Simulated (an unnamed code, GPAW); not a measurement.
# H2 in line between two Na chains: transmission at several levels, part 2 of 3

How well does H2 in line between two Na chains conduct at low bias, and how far do basis and functional move the answer?

GPAW 26.7.0 and the unnamed code; unnamed-code plane waves; Landauer transmission by layers, zero bias (the session's first sound run).

So far, transmission at the Fermi level (one spin): step 2 (plane waves, PBE) 0.574. Also open channels of the lead at the Fermi level (one spin): step 2 1.

### 4. Double-zeta polarised basis

Localised orbitals split the wire into layers that couple to their neighbours alone, which is what the Green's function method needs; double zeta with polarisation is the usual level for numbers.

This step: GPAW LCAO, PAW setups; Landauer transmission from Green's functions with principal layers (ASE), zero bias (GPAW 26.7.0).

run.py reads:

```python
import json
import numpy as np
from ase import Atoms
from ase.transport.calculators import TransportCalculator
from gpaw import GPAW, FermiDirac
from gpaw.lcao.tools import get_lcao_hamiltonian
from scipy.linalg import eigh

# The junction with lead layers at both ends, along the third cell vector
device = Atoms(
    ['Na', 'Na', 'Na', 'Na', 'Na', 'Na', 'H', 'H', 'Na', 'Na', 'Na', 'Na', 'Na', 'Na'],
    positions=[
        [4.50000, 4.50000, 1.65000],
        [4.50000, 4.50000, 4.95000],
        [4.50000, 4.50000, 8.25000],
        [4.50000, 4.50000, 11.55000],
        [4.50000, 4.50000, 14.85000],
        [4.50000, 4.50000, 18.15000],
        [4.50000, 4.50000, 19.94570],
        [4.50000, 4.50000, 20.79570],
        [4.50000, 4.50000, 22.59140],
        [4.50000, 4.50000, 25.89140],
        [4.50000, 4.50000, 29.19140],
        [4.50000, 4.50000, 32.49140],
        [4.50000, 4.50000, 35.79140],
        [4.50000, 4.50000, 39.09140]],
    cell=[[9.0, 0.0, 0.0], [0.0, 9.0, 0.0], [0.0, 0.0, 40.7414]],
    pbc=True)

# One principal layer of the lead: the first 4 atoms of the device
lead = Atoms(
    ['Na', 'Na', 'Na', 'Na'],
    positions=[
        [4.50000, 4.50000, 1.65000],
        [4.50000, 4.50000, 4.95000],
        [4.50000, 4.50000, 8.25000],
        [4.50000, 4.50000, 11.55000]],
    cell=[[9.0, 0.0, 0.0], [0.0, 9.0, 0.0], [0.0, 0.0, 13.2]],
    pbc=True)

settings = dict(mode='lcao', basis='dzp', xc='PBE', h=0.2,
                occupations=FermiDirac(0.1), maxiter=250,
                mixer=dict(beta=0.1, nmaxold=8, weight=100.0),
                convergence=dict(density=0.0001))
energies = np.arange(-2, 2 + 1e-9, 0.05)
eta = 0.0001
n1, n2 = 1, 1
# k and -k transmit alike, so half of the mesh across the current serves
mesh = [(i, j) for i in range(n1) for j in range(n2) if (i, j) <= (-i % n1, -j % n2)]
weights = np.array([1 if (i, j) == (-i % n1, -j % n2) else 2 for i, j in mesh]) / (n1 * n2)


def ground_state(atoms, size, txt):
    atoms.calc = GPAW(kpts={'size': size, 'gamma': True}, symmetry={'tolerance': 1e-3}, txt=txt, **settings)
    atoms.get_potential_energy()
    return atoms.calc.get_fermi_level()


def blocks(atoms, fermi, points, nz, cells):
    """H - E_F S and S between cell 0 and the cells above it, at each point across the current."""
    kz = np.arange(nz) / nz
    calc = atoms.calc.fixed_density(kpts=[(*k, z) for k in points for z in kz], symmetry='off', txt=None)
    H, S = get_lcao_hamiltonian(calc)
    H = (H - fermi * S).reshape(len(H), len(points), nz, *S.shape[1:])
    S = S.reshape(H.shape[1:])
    phases = [np.exp(-2j * np.pi * kz * R) / nz for R in cells]
    return [(np.einsum('skzij,z->ksij', H, p), np.einsum('kzij,z->kij', S, p)) for p in phases]


def pair(a, b):
    return np.block([[a, b], [b.T.conj(), a]])


def count_channels(h, s, cells, nk=240):
    """Half the number of times that the lead's bands cross each energy, unfolded to its shortest repeat."""
    b = len(h) // cells
    bands = []
    for k in (np.arange(nk + 1) + 0.5) / nk:
        hk, sk = h[:b, :b].copy(), s[:b, :b].copy()
        for R in range(1, cells):
            phase, block = np.exp(2j * np.pi * k * R), slice(R * b, (R + 1) * b)
            hk += h[:b, block] * phase + (h[:b, block] * phase).T.conj()
            sk += s[:b, block] * phase + (s[:b, block] * phase).T.conj()
        bands.append(eigh(hk, sk, eigvals_only=True))
    below = np.array(bands)[:, :, None] < energies
    return (below[1:] != below[:-1]).sum((0, 1)) / 2


fermi_lead = ground_state(lead, (1, 1, 9), 'lead.txt')
fermi_device = ground_state(device, (1, 1, 2), 'device.txt')
T, channels, eigen, tail, misfit, shifts = [], [], [], 0.0, 0.0, []
for first in range(0, len(mesh), 566):
    points = [(i / n1, j / n2) for i, j in mesh[first:first + 566]]
    (H0k, S0k), (H1k, S1k), (H2k, _) = blocks(lead, fermi_lead, points, 5, range(3))
    [(Hk, Sk)] = blocks(device, fermi_device, points, 2, [0])
    tail = max(tail, abs(H2k).max())
    for H0, S0, H1, S1, H, S in zip(H0k, S0k, H1k, S1k, Hk, Sk):
        n = len(S0)
        # Shift the lead onto the potential of the device's first layer
        shift = ((H[:, 0, 0] - H0[:, 0, 0]) / S0[0, 0]).real.mean()
        shifts.append(shift)
        misfit = max(misfit, abs(H[:, :n, :n] - H0 - shift * S0).max())
        Tk, Ck, Ek = [], [], []
        for s in range(len(H)):
            t = s % len(H0)  # a lead without moments serves both spins
            h1, s1 = pair(H0[t] + shift * S0, H1[t] + shift * S1), pair(S0, S1)
            leads = dict(h1=h1, s1=s1, energies=energies, eta=eta, eta1=eta, eta2=eta)
            calc = TransportCalculator(h=H[s], s=S, eigenchannels=3, **leads)
            Tk.append(calc.get_transmission())
            Ek.append(np.sort(calc.eigenchannels_ne, axis=0)[::-1])
            Ck.append(count_channels(h1, s1, 8))
        T.append(Tk)
        channels.append(Ck)
        eigen.append(Ek)
T, channels = np.array(T), np.array(channels)
mean, open_channels = np.einsum('kse,k->se', T, weights), np.einsum('kse,k->se', channels, weights)

print(f'basis functions: device {len(S)}, principal layer {n}')
print(f'Fermi level: lead {fermi_lead:.4f} eV, device {fermi_device:.4f} eV; lead shifted by {np.mean(shifts):.4f} eV')
print(f'largest coupling past the next layer {tail:.2e} eV, largest misfit of the first layer {misfit:.3f} eV')
print('  E-E_F (eV)   ' + 'T (one spin)  channels')
for e, t, c in zip(energies, mean.T, open_channels.T):
    print(f'{e:10.3f}  ', *[f'{x:11.4e}' for x in t], *[f'{x:9.4f}' for x in c])

kT = 8.617333e-5 * 500
fine = np.linspace(energies[0], energies[-1], 4001)
both = np.exp(np.interp(fine, energies, np.log(np.maximum(mean.sum(0) * 2 / len(mean), 1e-30))))
fermi = lambda mu: 1 / (1 + np.exp(np.clip((fine - mu) / kT, -200, 200)))
slope = fermi(0) * (1 - fermi(0)) / kT
G = np.trapezoid(both * slope, fine) / 2
seebeck = -np.trapezoid(both * slope * fine, fine) / (2 * G * 500) * 1e6
print(f'conductance at 500 K: {G:.5g} G0 a cell; thermopower {seebeck:.4g} uV/K')
bias = [0.1, 0.2, 0.5, 1.0, 1.5, 2.0]
current = [38.74 * np.trapezoid(both * (fermi(V / 2) - fermi(-V / 2)), fine) for V in bias]
for V, I in zip(bias, current):
    print(f'current from the zero-bias T(E) at {V} V: {I:.5g} uA')
zero = abs(energies).argmin()
json.dump(dict(energies=energies.tolist(), T=mean.tolist(), channels=open_channels.tolist(), G=G, seebeck=seebeck,
               bias=bias, current=current, tail=tail, misfit=misfit, shift=np.mean(shifts), n_device=len(S), n_lead=n,
               fermi=[fermi_lead, fermi_device], energy=device.get_potential_energy(),
               moments=device.get_magnetic_moments().tolist(), mesh=mesh, weights=weights.tolist(),
               T_k=T[:, :, zero].tolist(), eigen=np.array(eigen[0]).tolist()), open('result.json', 'w'))
```

Launch:

```bash
OMP_NUM_THREADS=1 OPENBLAS_NUM_THREADS=2 python run.py
```

Output:

```text
basis functions: device 214, principal layer 68
Fermi level: lead -2.4844 eV, device -2.3987 eV; lead shifted by 0.0010 eV
largest coupling past the next layer 4.16e-12 eV, largest misfit of the first layer 0.025 eV
  E-E_F (eV)   T (one spin)  channels
    -2.000    3.0682e-10    0.0000
    -1.950    3.0534e-10    0.0000
    -1.900    3.0381e-10    0.0000
    -1.850    3.0222e-10    0.0000
    -1.800    3.0057e-10    0.0000
    -1.750    2.9885e-10    0.0000
    -1.700    2.9705e-10    0.0000
    -1.650    2.9516e-10    0.0000
    -1.600    2.9315e-10    0.0000
    -1.550    2.9100e-10    0.0000
    -1.500    2.8868e-10    0.0000
    -1.450    2.8613e-10    0.0000
    -1.400    2.8326e-10    0.0000
    -1.350    2.7994e-10    0.0000
    -1.300    2.7596e-10    0.0000
    -1.250    2.7096e-10    0.0000
[...]
1.650    5.8544e-01    1.0000
     1.700    5.9760e-01    1.0000
     1.750    6.1162e-01    1.0000
     1.800    2.0972e+00    3.0000
     1.850    2.5041e+00    3.0000
     1.900    2.6332e+00    3.0000
     1.950    2.6944e+00    3.0000
     2.000    2.7319e+00    3.0000
conductance at 500 K: 0.60297 G0 a cell; thermopower 4.526 uV/K
current from the zero-bias T(E) at 0.1 V: 4.667 uA
current from the zero-bias T(E) at 0.2 V: 9.3055 uA
current from the zero-bias T(E) at 0.5 V: 22.822 uA
current from the zero-bias T(E) at 1.0 V: 43.732 uA
current from the zero-bias T(E) at 1.5 V: 63.446 uA
current from the zero-bias T(E) at 2.0 V: 75.96 uA
```

Numbers from this step:

```yaml
conductance: 0.6030 G₀
thermopower: 4.526 μV/K
largest_coupling_past_the_next_principal_layer: 4.16e-12 eV
largest_misfit_of_the_first_principal_layer: 0.02532 eV
shift_that_aligns_the_lead: 9.98e-4 eV
basis_functions_of_the_junction: 214
basis_functions_of_a_principal_layer: 68
transmission_at_the_fermi_level_one_spin: 0.6081
```

One spin. Table of transmission, zone mean by energy, zero at the Fermi level:

energy (eV), transmission, zone mean and a bar:
```
   -2.000       0.00 
   -1.800       0.00 
   -1.600       0.00 
   -1.400       0.00 
   -1.200       0.00 
   -1.000       0.00 
   -0.800       0.65 #######
   -0.600       0.56 ######
   -0.400       0.57 ######
   -0.200       0.62 #######
    0.000       0.61 #######
    0.200       0.54 ######
    0.400       0.49 #####
    0.600       0.48 #####
    0.800       0.49 #####
    1.000       0.50 ######
    1.200       0.52 ######
    1.400       0.54 ######
    1.600       0.57 ######
    1.800       2.10 #######################
    2.000       2.73 ##############################
```

Crossings of the lead's bands, unfolded to its shortest repeat. Open channels, zone mean against energy, zero at the Fermi level:

```tsv
energy (eV)	open channels, zone mean
-2.00	0
-1.85	0
-1.70	0
-1.60	0
-1.45	0
-1.30	0
-1.15	0
-1.05	0
-0.90	0
-0.75	1
-0.60	1
-0.50	1
-0.35	1
-0.20	1
-0.05	1
0.00	1
0.05	1
0.20	1
0.35	1
0.50	1
0.60	1
0.75	1
0.90	1
1.05	1
1.15	1
1.30	1
1.45	1
1.60	1
1.70	1
1.85	3
2.00	3
```

Not self-consistent under bias; the bias window is split evenly. Current through one cell, from the zero-bias transmission against bias:

```tsv
bias (V)	current through one cell, from the zero-bias transmission (μA)
0.100	4.67
0.200	9.31
0.500	22.8
1.000	43.7
1.500	63.4
2.000	76.0
```

The transmission of the three most open eigenchannels by energy, zero at the Fermi level:

```tsv
energy (eV)	channel 1	channel 2	channel 3
-2.00	2.4e-10	6.2e-11	0
-1.85	2.4e-10	6.2e-11	0
-1.70	2.3e-10	6.2e-11	0
-1.60	2.3e-10	6.1e-11	0
-1.45	2.2e-10	6.0e-11	0
-1.30	2.2e-10	5.9e-11	0
-1.15	2.0e-10	5.7e-11	0
-1.05	1.6e-10	5.0e-11	0
-0.90	1.9e-9	9.6e-11	3.8e-12
-0.75	0.547	2.5e-10	7.0e-11
-0.60	0.561	8.6e-11	6.7e-11
-0.50	0.564	1.3e-10	6.6e-11
-0.35	0.584	1.5e-10	6.4e-11
-0.20	0.618	1.5e-10	6.3e-11
-0.05	0.619	1.4e-10	6.2e-11
0.00	0.608	1.4e-10	6.1e-11
0.05	0.593	1.4e-10	6.1e-11
0.20	0.538	1.3e-10	6.0e-11
0.35	0.495	1.2e-10	5.9e-11
0.50	0.477	1.1e-10	5.7e-11
0.60	0.477	1.0e-10	5.7e-11
0.75	0.486	9.3e-11	5.5e-11
0.90	0.497	8.2e-11	5.4e-11
1.05	0.508	7.1e-11	5.1e-11
1.15	0.516	6.4e-11	4.9e-11
1.30	0.530	5.7e-11	4.3e-11
1.45	0.549	5.3e-11	3.3e-11
1.60	0.575	5.0e-11	2.3e-11
1.70	0.598	6.7e-10	6.7e-10
1.85	0.928	0.928	0.648
2.00	0.993	0.993	0.745
```

At the Fermi level T is 0.608 against 0.574 in plane waves. Couplings past the next layer reach 4.2e-12 eV, small enough to drop; the matrix elements of the cell's first layer differ from the bulk lead's by up to 0.025 eV. That layer keeps its own values in the calculation, and only beyond it is the lead taken as perfect. The Fermi levels of lead and junction count from different zeros of potential, one for each periodic cell; with both set to zero, the small remaining shift is what aligns them. By hand: G = 0.6030 × 77.48 μS = 46.7 μS, a resistance of 21.4 kΩ; at 0.1 V a linear junction would pass 4.67 μA, and the integral over the bias window gives 4.67 μA. Mott's formula, S = -(π²/3)(k_B²T/e) d ln T/dE, has the prefactor 12.2 μV/K·eV at 500 K; T = 0.6189 at -0.05 eV and 0.5931 at 0.05 eV give a slope of -0.426 per eV and S = 5.20 μV/K, beside 4.53 μV/K from the thermal integral, which interpolates the same grid.

### 5. GPAW, szp: basis = "szp(dzp)"

The second zeta is dropped, the polarisation orbitals stay.

run.py, as its differences from that of step 4:

```diff
@@ -40,3 +40,3 @@
 
-settings = dict(mode='lcao', basis='dzp', xc='PBE', h=0.2,
+settings = dict(mode='lcao', basis='szp(dzp)', xc='PBE', h=0.2,
                 occupations=FermiDirac(0.1), maxiter=250,
```

Output:

```text
basis functions: device 128, principal layer 40
Fermi level: lead -2.5061 eV, device -2.4224 eV; lead shifted by 0.0008 eV
largest coupling past the next layer 4.06e-12 eV, largest misfit of the first layer 0.024 eV
  E-E_F (eV)   T (one spin)  channels
    -2.000    1.1266e-09    0.0000
    -1.950    1.1230e-09    0.0000
    -1.900    1.1194e-09    0.0000
    -1.850    1.1158e-09    0.0000
    -1.800    1.1121e-09    0.0000
    -1.750    1.1085e-09    0.0000
    -1.700    1.1048e-09    0.0000
    -1.650    1.1013e-09    0.0000
    -1.600    1.0978e-09    0.0000
    -1.550    1.0945e-09    0.0000
    -1.500    1.0914e-09    0.0000
    -1.450    1.0885e-09    0.0000
    -1.400    1.0861e-09    0.0000
    -1.350    1.0842e-09    0.0000
    -1.300    1.0832e-09    0.0000
    -1.250    1.0833e-09    0.0000
[...]
1.650    8.4670e-01    1.0000
     1.700    8.6391e-01    1.0000
     1.750    8.8195e-01    1.0000
     1.800    2.4998e+00    3.0000
     1.850    2.8580e+00    3.0000
     1.900    2.9283e+00    3.0000
     1.950    2.9508e+00    3.0000
     2.000    2.9579e+00    3.0000
conductance at 500 K: 0.70878 G0 a cell; thermopower 2.428 uV/K
current from the zero-bias T(E) at 0.1 V: 5.4873 uA
current from the zero-bias T(E) at 0.2 V: 10.949 uA
current from the zero-bias T(E) at 0.5 V: 26.976 uA
current from the zero-bias T(E) at 1.0 V: 52.104 uA
current from the zero-bias T(E) at 1.5 V: 75.306 uA
current from the zero-bias T(E) at 2.0 V: 90.958 uA
```

Numbers from this step:

```yaml
conductance: 0.7088 G₀
thermopower: 2.428 μV/K
largest_coupling_past_the_next_principal_layer: 4.06e-12 eV
largest_misfit_of_the_first_principal_layer: 0.02371 eV
shift_that_aligns_the_lead: 8.27e-4 eV
basis_functions_of_the_junction: 128
basis_functions_of_a_principal_layer: 40
transmission_at_the_fermi_level_one_spin: 0.7133
```

One spin. Transmission, zone mean against energy, zero at the Fermi level:

```tsv
energy (eV)	transmission, zone mean
-2.00	1.1e-9
-1.90	1.1e-9
-1.80	1.1e-9
-1.70	1.1e-9
-1.55	1.1e-9
-1.45	1.1e-9
-1.35	1.1e-9
-1.25	1.1e-9
-1.15	1.1e-9
-1.05	1.1e-9
-0.90	1.2e-9
-0.80	0.494
-0.70	0.549
-0.60	0.597
-0.50	0.626
-0.40	0.654
-0.25	0.699
-0.15	0.719
-0.05	0.720
0.00	0.713
0.05	0.703
0.15	0.676
0.25	0.650
0.40	0.628
0.50	0.627
0.60	0.634
0.70	0.647
0.80	0.662
0.90	0.677
1.05	0.700
1.15	0.717
1.25	0.737
1.35	0.759
1.45	0.785
1.55	0.815
1.70	0.864
1.80	2.50
1.90	2.93
2.00	2.96
```

Crossings of the lead's bands, unfolded to its shortest repeat. Table of open channels, zone mean by energy, zero at the Fermi level:

```tsv
energy (eV)	open channels, zone mean
-1.000	0
-0.800	1
-0.600	1
-0.400	1
-0.200	1
0.000	1
0.200	1
0.400	1
0.600	1
0.800	1
1.000	1
1.200	1
1.400	1
1.600	1
1.800	3
2.000	3
```

Not self-consistent under bias; the bias window is split evenly. The current through one cell, from the zero-bias transmission by bias:

```tsv
bias (V)	current through one cell, from the zero-bias transmission (μA)
0.100	5.49
0.200	10.9
0.500	27.0
1.000	52.1
1.500	75.3
2.000	91.0
```

Transmission of the three most open eigenchannels against energy, zero at the Fermi level:

```tsv
energy (eV)	channel 1	channel 2	channel 3
-2.00	1.1e-9	0	0
-1.90	1.1e-9	0	0
-1.80	1.1e-9	0	0
-1.70	1.1e-9	0	0
-1.55	1.1e-9	0	0
-1.45	1.1e-9	0	0
-1.35	1.1e-9	0	0
-1.25	1.1e-9	0	0
-1.15	1.1e-9	0	0
-1.05	1.1e-9	0	0
-0.90	1.2e-9	2.6e-11	0
-0.80	0.494	3.4e-10	0
-0.70	0.549	7.5e-10	0
-0.60	0.597	8.1e-10	0
-0.50	0.626	8.3e-10	0
-0.40	0.654	8.3e-10	0
-0.25	0.699	8.2e-10	0
-0.15	0.719	8.0e-10	0
-0.05	0.720	7.9e-10	0
0.00	0.713	7.8e-10	0
0.05	0.703	7.7e-10	0
0.15	0.676	7.6e-10	0
0.25	0.650	7.4e-10	0
0.40	0.628	7.1e-10	0
0.50	0.627	6.9e-10	0
0.60	0.634	6.7e-10	0
0.70	0.647	6.5e-10	0
0.80	0.662	6.3e-10	0
0.90	0.677	6.1e-10	0
1.05	0.700	5.8e-10	0
1.15	0.717	5.5e-10	0
1.25	0.737	5.3e-10	0
1.35	0.759	5.0e-10	0
1.45	0.785	4.8e-10	0
1.55	0.815	4.5e-10	0
1.70	0.864	7.4e-9	7.4e-9
1.80	0.901	0.799	0.799
1.90	0.993	0.993	0.941
2.00	0.988	0.988	0.982
```

The conductance, 0.709 G₀, lies 18 % above that of the dzp run.

### 6. Minimal basis

The minimal basis is the cheapest rung: no second zeta and no polarisation.

run.py, as its differences from that of step 5:

```diff
@@ -40,3 +40,3 @@
 
-settings = dict(mode='lcao', basis='szp(dzp)', xc='PBE', h=0.2,
+settings = dict(mode='lcao', basis='sz(dzp)', xc='PBE', h=0.2,
                 occupations=FermiDirac(0.1), maxiter=250,
```

Output:

```text
basis functions: device 86, principal layer 28
Fermi level: lead -2.4845 eV, device -2.3953 eV; lead shifted by 0.0006 eV
largest coupling past the next layer 4.26e-12 eV, largest misfit of the first layer 0.023 eV
  E-E_F (eV)   T (one spin)  channels
    -2.000    7.2828e-13    0.0000
    -1.950    7.2238e-13    0.0000
    -1.900    7.1660e-13    0.0000
[...]
1.950    2.8949e+00    3.0000
     2.000    2.8980e+00    3.0000
conductance at 500 K: 0.68877 G0 a cell; thermopower 3.128 uV/K
current from the zero-bias T(E) at 0.1 V: 5.3324 uA
current from the zero-bias T(E) at 0.2 V: 10.64 uA
current from the zero-bias T(E) at 0.5 V: 26.213 uA
current from the zero-bias T(E) at 1.0 V: 50.605 uA
current from the zero-bias T(E) at 1.5 V: 73.062 uA
current from the zero-bias T(E) at 2.0 V: 88.656 uA
```

This step gave:

| Quantity | Value |
| --- | --- |
| conductance | 0.6888 G₀ |
| thermopower | 3.128 μV/K |
| largest coupling past the next principal layer | 4.26e-12 eV |
| largest misfit of the first principal layer | 0.02258 eV |
| shift that aligns the lead | 5.79e-4 eV |
| basis functions of the junction | 86 |
| basis functions of a principal layer | 28 |
| transmission at the Fermi level (one spin) | 0.6932 |

The conductance, 0.689 G₀, lies 14 % above that of the dzp run.

### 7. LDA in the dzp basis: xc = "LDA"

Back in the dzp basis, the functional changes from PBE to LDA, to set the spread between functionals beside that between bases.

run.py, as its differences from that of step 6:

```diff
@@ -40,3 +40,3 @@
 
-settings = dict(mode='lcao', basis='sz(dzp)', xc='PBE', h=0.2,
+settings = dict(mode='lcao', basis='dzp', xc='LDA', h=0.2,
                 occupations=FermiDirac(0.1), maxiter=250,
```

Output:

```text
basis functions: device 214, principal layer 68
Fermi level: lead -2.6222 eV, device -2.5371 eV; lead shifted by 0.0018 eV
largest coupling past the next layer 2.46e-11 eV, largest misfit of the first layer 0.022 eV
  E-E_F (eV)   T (one spin)  channels
    -2.000    3.0689e-10    0.0000
    -1.950    3.0547e-10    0.0000
    -1.900    3.0400e-10    0.0000
[...]
1.950    2.7244e+00    3.0000
     2.000    2.7738e+00    3.0000
conductance at 500 K: 0.68103 G0 a cell; thermopower 3.156 uV/K
current from the zero-bias T(E) at 0.1 V: 5.2716 uA
current from the zero-bias T(E) at 0.2 V: 10.514 uA
current from the zero-bias T(E) at 0.5 V: 25.825 uA
current from the zero-bias T(E) at 1.0 V: 49.609 uA
current from the zero-bias T(E) at 1.5 V: 71.977 uA
current from the zero-bias T(E) at 2.0 V: 86.242 uA
```

This step gave:

```yaml
conductance: 0.6810 G₀
thermopower: 3.156 μV/K
largest_coupling_past_the_next_principal_layer: 2.46e-11 eV
largest_misfit_of_the_first_principal_layer: 0.02217 eV
shift_that_aligns_the_lead: 0.001754 eV
basis_functions_of_the_junction: 214
basis_functions_of_a_principal_layer: 68
transmission_at_the_fermi_level_one_spin: 0.6863
```

The conductance, 0.681 G₀, lies 13 % above that of the dzp run.

### 8. All levels side by side

The series side by side:

```tsv
no.	run	conductance (G₀)
1	dzp	0.6030
2	szp	0.7088
3	sz	0.6888
4	dzp LDA	0.6810
```

(Continued in part 3 of 3.)

[Logs are printed without paths, hosts, clocks, repeated set-up lines and the standing remarks that a program may print on its own settings, such as how far it seeks lower states.]

[Hosts, paths, dates, database ids (printed as entryN), source tags and the programs' standing remarks are cut or masked in the printed files.]
